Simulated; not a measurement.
# CoFe/ZnS/CoFe: conductance against the thickness of the layer, part 4 of 9

Wanted: T(E), the conductance and its decay constant for CoFe/ZnS/CoFe. Both electrodes are CoFe B2(001) sqrt2 x sqrt2; the barrier is ZnS zinc blende(001) (Zn and S faces). In the first transport cell, after relaxation, the nearest pair of electrode and barrier is Co–Zn at 2.52 Å, at a slant, at the lower face and Co–S at 2.34 Å, at a slant, at the upper one. All share a net of side 4.016 Å, which strains the lower electrode by +0.0 % and the barrier by +4.2 %, against typed lattice constants near PBE's. The first steps treat the bulk electrodes alone.

PBE DFT, plane waves, PAW files (the session's first sound run).

So far. Step 4 (T(E) of the junction): At the Fermi level the transmission is 0.063 (up) and 0.0012 (down), as a zone mean for one spin on this coarse mesh. At the Fermi level the layers of this cell's barrier hold from 0.031 to 0.27 states an eV and atom. In the worse lead the potential repeats within 27 meV, which the program flags as too much for a lead, so G carries that doubt. Step 5 (Conductance, atomic planes in the barrier 4, gap …): G = 6.0e13 S/m² (1/G = 0.0168 Ω µm²).

The structure was built from a prototype and need not be the compound's stable phase.

## 6. Conductance with antiparallel moments, atomic planes in the barrier 4, gap between the electrodes 6.87 Å

Level of this step: PBE DFT, plane waves, PAW files; ballistic transmission by layer matching between semi-infinite leads.

The upper electrode's moments are reversed. Majority states of one side then meet minority states of the other.

Input file input.yaml:

```yaml
crystal:
  lattice:
    - [4.016, 0.0, 0.0]
    - [0.0, 4.016, 0.0]
    - [0.0, 0.0, 54.8670176543]
  atoms:
    - { symbol: Co, position: [0.0, 0.0, 0.1275812009], spin: 1.7 }
    - { symbol: Co, position: [0.5, 0.5, 0.1275812009], spin: 1.7 }
    - { symbol: Fe, position: [0.5, 0.0, 0.1535477779], spin: 2.4 }
    - { symbol: Fe, position: [0.0, 0.5, 0.1535477779], spin: 2.4 }
    - { symbol: Co, position: [0.0, 0.0, 0.1795143549], spin: 1.7 }
    - { symbol: Co, position: [0.5, 0.5, 0.1795143549], spin: 1.7 }
    - { symbol: Fe, position: [0.5, 0.0, 0.205480932], spin: 2.4 }
    - { symbol: Fe, position: [0.0, 0.5, 0.205480932], spin: 2.4 }
    - { symbol: Co, position: [0.0, 0.0, 0.231447509], spin: 1.7 }
    - { symbol: Co, position: [0.5, 0.5, 0.231447509], spin: 1.7 }
    - { symbol: Fe, position: [0.5, 0.0, 0.2574140861], spin: 2.4 }
    - { symbol: Fe, position: [0.0, 0.5, 0.2574140861], spin: 2.4 }
    - { symbol: Co, position: [0.0, 0.0, 0.2833806631], spin: 1.7 }
    - { symbol: Co, position: [0.5, 0.5, 0.2833806631], spin: 1.7 }
    - { symbol: Fe, position: [0.5, 0.0, 0.3093472402], spin: 2.4 }
    - { symbol: Fe, position: [0.0, 0.5, 0.3093472402], spin: 2.4 }
    - { symbol: Co, position: [0.0, 0.0, 0.3353138172], spin: 1.7 }
    - { symbol: Co, position: [0.5, 0.5, 0.3353138172], spin: 1.7 }
    - { symbol: Fe, position: [0.5, 0.0, 0.3612803942], spin: 2.4 }
    - { symbol: Fe, position: [0.0, 0.5, 0.3612803942], spin: 2.4 }
    - { symbol: Co, position: [0.0, 0.0, 0.3872469713], spin: 1.7 }
    - { symbol: Co, position: [0.5, 0.5, 0.3872469713], spin: 1.7 }
    - { symbol: Fe, position: [0.5, 0.0, 0.4132135483], spin: 2.4 }
    - { symbol: Fe, position: [0.0, 0.5, 0.4132135483], spin: 2.4 }
    - { symbol: Co, position: [0.0, 0.0, 0.4371872496], spin: 1.7 }
    - { symbol: Co, position: [0.5, 0.5, 0.435638138], spin: 1.7 }
    - { symbol: Zn, position: [0.5, 0.0, 0.4650461555] }
    - { symbol: S, position: [0.0, 0.0, 0.4901672729] }
    - { symbol: Zn, position: [0.0, 0.5, 0.5132094382] }
    - { symbol: S, position: [0.5, 0.5, 0.5393901722] }
    - { symbol: Co, position: [0.0, 0.5, 0.5613942338], spin: -1.7 }
    - { symbol: Co, position: [0.5, 0.0, 0.561958718], spin: -1.7 }
    - { symbol: Fe, position: [0.5, 0.5, 0.5867864517], spin: -2.4 }
    - { symbol: Fe, position: [0.0, 0.0, 0.5867864517], spin: -2.4 }
    - { symbol: Co, position: [0.0, 0.5, 0.6127530287], spin: -1.7 }
    - { symbol: Co, position: [0.5, 0.0, 0.6127530287], spin: -1.7 }
    - { symbol: Fe, position: [0.5, 0.5, 0.6387196058], spin: -2.4 }
    - { symbol: Fe, position: [0.0, 0.0, 0.6387196058], spin: -2.4 }
    - { symbol: Co, position: [0.0, 0.5, 0.6646861828], spin: -1.7 }
    - { symbol: Co, position: [0.5, 0.0, 0.6646861828], spin: -1.7 }
    - { symbol: Fe, position: [0.5, 0.5, 0.6906527598], spin: -2.4 }
    - { symbol: Fe, position: [0.0, 0.0, 0.6906527598], spin: -2.4 }
    - { symbol: Co, position: [0.0, 0.5, 0.7166193369], spin: -1.7 }
    - { symbol: Co, position: [0.5, 0.0, 0.7166193369], spin: -1.7 }
    - { symbol: Fe, position: [0.5, 0.5, 0.7425859139], spin: -2.4 }
    - { symbol: Fe, position: [0.0, 0.0, 0.7425859139], spin: -2.4 }
    - { symbol: Co, position: [0.0, 0.5, 0.768552491], spin: -1.7 }
    - { symbol: Co, position: [0.5, 0.0, 0.768552491], spin: -1.7 }
    - { symbol: Fe, position: [0.5, 0.5, 0.794519068], spin: -2.4 }
    - { symbol: Fe, position: [0.0, 0.0, 0.794519068], spin: -2.4 }
    - { symbol: Co, position: [0.0, 0.5, 0.8204856451], spin: -1.7 }
    - { symbol: Co, position: [0.5, 0.0, 0.8204856451], spin: -1.7 }
    - { symbol: Fe, position: [0.5, 0.5, 0.8464522221], spin: -2.4 }
    - { symbol: Fe, position: [0.0, 0.0, 0.8464522221], spin: -2.4 }
    - { symbol: Co, position: [0.0, 0.5, 0.8724187991], spin: -1.7 }
    - { symbol: Co, position: [0.5, 0.0, 0.8724187991], spin: -1.7 }
magnetization:
  spin_polarized: true
kpoints:
  mp_grid: { grid: [8, 8, 1] }
scf:
  occupations: { method: fermi_dirac, width: 0.1 }
  max_iter: 150
hamiltonian:
  xc: pbe
output:
  transmission:
    kmesh: [20, 20]
    e_range: [-0.26, 0.27]
    de: 0.0375
    leads: [[10, 14], [42, 46]]
```

Launch:

```
> dft run input.yaml --threads 8 --pin off --max-ram 40960MiB --backend cuda --events-out ev --progress --plain --runs-dir out
```

Numbers of over 12 decimals in the logs are rounded to 6 here.

Output:

```text
[...]
Crystal: 56 atoms, lattice volume = 884.909 Å³
Basis set: ecut = 420 eV, 17319 PW (Γ)
Bands: 601, of which v1, the nominal top of the filled ones, is band 448 counted from 1 (447 counted from 0)
Symmetry: 4 space group operations
[...]
k-points: 25 of 64
[...]
Starting moments: Σ|m| = 105.2 μB on 52 of 56 sites
Starting magnetic order: compensated ferrimagnet; no operation exchanges its spin sublattices
[...]
SCF iter   1: F=—  HF=-259491.805579 eV  |F-HF|=—  |Δ(HF+E_count)|=         —  Δρ=7.06e-2 (↑7.06e-2 ↓7.00e-2)  dr2=1.83e2  dr2_m=2.64e1  M=-0.012 μB ∫|m|=118.881 μB  β_m=0.30  ethr=3.10e-3  ⟨swp⟩=6.2  Hψ=123289  notcnv=0  defer=2683
[...]
SCF iter   6: F=—  HF=-259504.584164 eV  |F-HF|=—  |Δ(HF+E_count)|=   1.15e-1  Δρ=2.06e-3 (↑2.06e-3 ↓1.98e-3)  dr2=1.31e-1  dr2_m=1.81e-2  M=-0.262 μB ∫|m|=121.186 μB  β_m=0.67  ethr=5.44e-5  ⟨swp⟩=2.2  Hψ=45962  notcnv=0  defer=3613
[...]
SCF iter  14: F=—  HF=-259504.662197 eV  |F-HF|=—  |Δ(HF+E_count)|=   6.16e-7  Δρ=4.34e-6 (↑4.29e-6 ↓4.34e-6)  dr2=3.11e-7  dr2_m=3.77e-8  M=-0.263 μB ∫|m|=121.236 μB  β_m=0.46  ethr=2.53e-10  ⟨swp⟩=2.2  Hψ=53473  notcnv=0  defer=3613
[...]
SCF 1 converged in 16 iterations: F = -259504.662197 eV  dr2 = 3.77e-8
[...]
SCF converged after 16 iterations
[...]
--- Transmission ---
  basis      : 145 plane waves across, 48 finite elements along
  points     : 121, standing for a mesh of 20 x 20
  on the GPU : 121 up, 121 down of these points
[...]
filled         : 49.5 meV under the level at which it is neutral
    channels       : 2.187500e0 up, 1.502500e0 down
[...]
slowest decay  : 0.0326 /Å at (0.3000, 0.0500)
[...]
filled         : 51.1 meV under the level at which it is neutral
    channels       : 1.502500e0 up, 2.187500e0 down
[...]
slowest decay  : 0.0443 /Å at (0.5000, 0.1500)
  junction   : crystal 0 to crystal 1, 14.84 to 40.03 Å
    transmission   : 5.066144e-2 up, 5.243171e-2 down
[...]
resistance     : 3.9434e-2 Ω µm² beyond half of each lead's own
```

Wall time 4.6 min (1 × NVIDIA GB200 with 8 threads of Arm Neoverse V2, shared host); peak memory 3 GiB.

This step gave:

```
free energy                                   : -259504.6622 eV
magnetization                                 : -0.2632 μB
transmission at the Fermi level, spin up      : 0.05066
transmission at the Fermi level, spin down    : 0.05243
junction conductance                          : 2.46e13 S/m²
error estimates by source, in the log's order : 0.1, 2.1, 23.5, 175.4, 29.9 %
resistance-area product beyond the leads      : 0.03943 Ω um²
```

Each spin. Table of transmission, zone mean by energy, zero at the Fermi level:

| energy (eV) | transmission, up | transmission, down |
| --- | --- | --- |
| -0.260 | 0.0103 | 0.0126 |
| -0.223 | 0.0192 | 0.0139 |
| -0.185 | 0.00856 | 0.0173 |
| -0.147 | 0.0131 | 0.0292 |
| -0.110 | 0.0269 | 0.0159 |
| -0.072 | 0.0491 | 0.0221 |
| -0.035 | 0.0480 | 0.0270 |
| 0.003 | 0.0507 | 0.0524 |
| 0.040 | 0.0496 | 0.0961 |
| 0.077 | 0.0482 | 0.0922 |
| 0.115 | 0.0437 | 0.140 |
| 0.152 | 0.0415 | 0.119 |
| 0.190 | 0.0533 | 0.114 |
| 0.228 | 0.0586 | 0.0724 |
| 0.265 | 0.0663 | 0.0609 |

Each spin. The open channels, zone mean by energy, zero at the Fermi level:

```
energy (eV)  lower lead, up  upper lead, up  lower lead, down  upper lead, down
     -0.260            1.98           0.608             0.608              1.98
     -0.223            1.99           0.647             0.627              1.99
     -0.185            2.01           0.677             0.698              2.03
     -0.147            2.06           0.868             0.868              2.06
     -0.110            2.09           0.973              1.00              2.09
     -0.072            2.12            1.08              1.08              2.12
     -0.035            2.21            1.19              1.19              2.21
      0.003            2.19            1.50              1.50              2.19
      0.040            2.19            1.76              1.76              2.19
      0.077            2.23            2.08              2.08              2.23
      0.115            2.20            2.41              2.49              2.20
      0.152            2.22            2.73              2.77              2.22
      0.190            2.30            3.50              3.48              2.30
      0.228            2.34            3.74              3.73              2.34
      0.265            2.30            3.92              3.94              2.30
```

Transmission over k1 and k2. At 0.0025 eV from the Fermi level, spin up.

Values, 12 rows by 16 columns, each cell a mean:
```
0.024 0.040 0.043 0.015 0.005 0.005 0.001 0.000 0.000 0.000 0.002 0.006 0.005 0.021 0.045 0.037
0.013 0.021 0.020 0.009 0.002 0.000 0.000 0.000 0.000 0.000 0.000 0.001 0.004 0.011 0.021 0.019
0.007 0.007 0.007 0.003 0.000 0.001 0.002 0.001 0.000 0.001 0.001 0.000 0.000 0.004 0.007 0.007
0.003 0.002 0.000 0.000 0.006 0.012 0.050 0.139 0.031 0.123 0.037 0.012 0.003 0.000 0.000 0.002
0.000 0.000 0.000 0.000 0.047 0.209 0.465 0.515 0.158 0.521 0.428 0.161 0.025 0.000 0.000 0.000
0.000 0.000 0.000 0.000 0.066 0.181 0.210 0.190 0.155 0.196 0.208 0.173 0.033 0.000 0.000 0.000
0.000 0.000 0.000 0.000 0.107 0.350 0.540 0.503 0.267 0.523 0.518 0.308 0.054 0.000 0.000 0.000
0.001 0.001 0.000 0.000 0.010 0.047 0.184 0.310 0.065 0.294 0.153 0.032 0.007 0.000 0.000 0.001
0.006 0.005 0.003 0.000 0.001 0.006 0.004 0.014 0.003 0.011 0.004 0.006 0.000 0.001 0.003 0.005
0.010 0.013 0.013 0.008 0.001 0.000 0.000 0.000 0.000 0.000 0.000 0.000 0.002 0.009 0.014 0.013
0.020 0.033 0.034 0.010 0.004 0.003 0.000 0.000 0.000 0.000 0.001 0.003 0.005 0.015 0.036 0.031
0.017 0.053 0.054 0.023 0.005 0.008 0.001 0.000 0.000 0.000 0.001 0.010 0.006 0.029 0.058 0.049
```
Columns: k1 (b1) from -0.5 to 0.45; rows upwards: k2 (b2) from -0.5 to 0.45.

Transmission over k1 and k2. At 0.0025 eV from the Fermi level, spin dn; zeros and values more than six decades under the largest are shown at that floor.

log10 of the mean of each cell; the least values stand at a floor. Values, 12 rows by 16 columns:
```
-0.9 -1.2 -1.7 -1.9 -2.6 -2.1 -2.1 -6.1 -6.1 -6.1 -1.9 -2.4 -2.4 -1.8 -1.7 -1.1
-1.4 -1.5 -1.8 -2.1 -3.3 -4.2 -6.1 -6.1 -6.1 -6.1 -6.1 -4.1 -2.7 -2.1 -1.7 -1.5
-1.9 -2.2 -2.5 -2.9 -6.1 -3.0 -2.6 -2.9 -3.8 -2.8 -2.6 -3.3 -3.7 -2.8 -2.4 -2.1
-2.3 -2.0 -3.4 -6.1 -1.1 -0.4 -0.6 -0.8 -1.4 -0.8 -0.5 -0.4 -2.1 -6.1 -3.3 -1.9
-2.9 -2.4 -6.1 -6.1 -1.0 -0.5 -0.6 -0.7 -1.4 -0.6 -0.6 -0.5 -1.5 -6.1 -6.1 -2.3
-6.1 -6.1 -6.1 -6.1 -1.4 -0.8 -1.1 -1.2 -1.8 -1.2 -1.0 -0.8 -2.4 -6.1 -6.1 -6.1
-6.1 -6.1 -6.1 -6.1 -1.0 -0.5 -0.6 -0.9 -1.6 -0.8 -0.6 -0.5 -1.7 -6.1 -6.1 -6.1
-2.3 -1.9 -3.9 -6.1 -0.9 -0.4 -0.7 -0.6 -1.2 -0.6 -0.7 -0.4 -1.7 -6.1 -3.7 -1.8
-2.7 -2.8 -2.9 -3.8 -1.8 -0.7 -0.9 -1.8 -2.4 -1.9 -0.7 -0.9 -6.1 -3.5 -2.9 -2.7
-1.5 -1.6 -2.0 -2.3 -3.9 -6.1 -6.1 -6.1 -6.1 -6.1 -6.1 -6.1 -2.9 -2.2 -1.9 -1.6
-1.1 -1.4 -1.6 -2.0 -2.8 -2.6 -2.6 -6.1 -6.1 -6.1 -2.4 -2.8 -2.6 -1.9 -1.7 -1.3
-1.1 -1.0 -1.8 -1.8 -2.5 -2.3 -2.3 -6.1 -6.1 -6.1 -2.1 -2.5 -2.2 -1.8 -1.8 -0.9
```
Columns: k1 (b1) from -0.5 to 0.45; rows upwards: k2 (b2) from -0.5 to 0.45.

G = 2.5e13 S/m² (1/G = 0.0406 Ω µm²), 0.41 times the parallel value, a change inside the error estimates. The largest error estimate is 175 %, from the leads' potential steps. In the worse lead the potential repeats within 62 meV, which the program flags as too much for a lead, so G carries that doubt. The magnetoresistance is (6.0e13 − 2.5e13) / 2.5e13 = 140 %, on conductances with error estimates of 54 and 175 %. Julliere's model, TMR = 2P² / (1 − P²) for like electrodes, would need P = √(TMR / (2 + TMR)) = 0.64.

[end of part 4 of 9]

[Logs are printed without paths, hosts, clocks, repeated set-up lines and the standing remarks that a program may print on its own settings, such as how far it seeks lower states.]

[Hosts, paths, dates, database ids (printed as entryN), source tags and the programs' standing remarks are cut or masked in the printed files.]
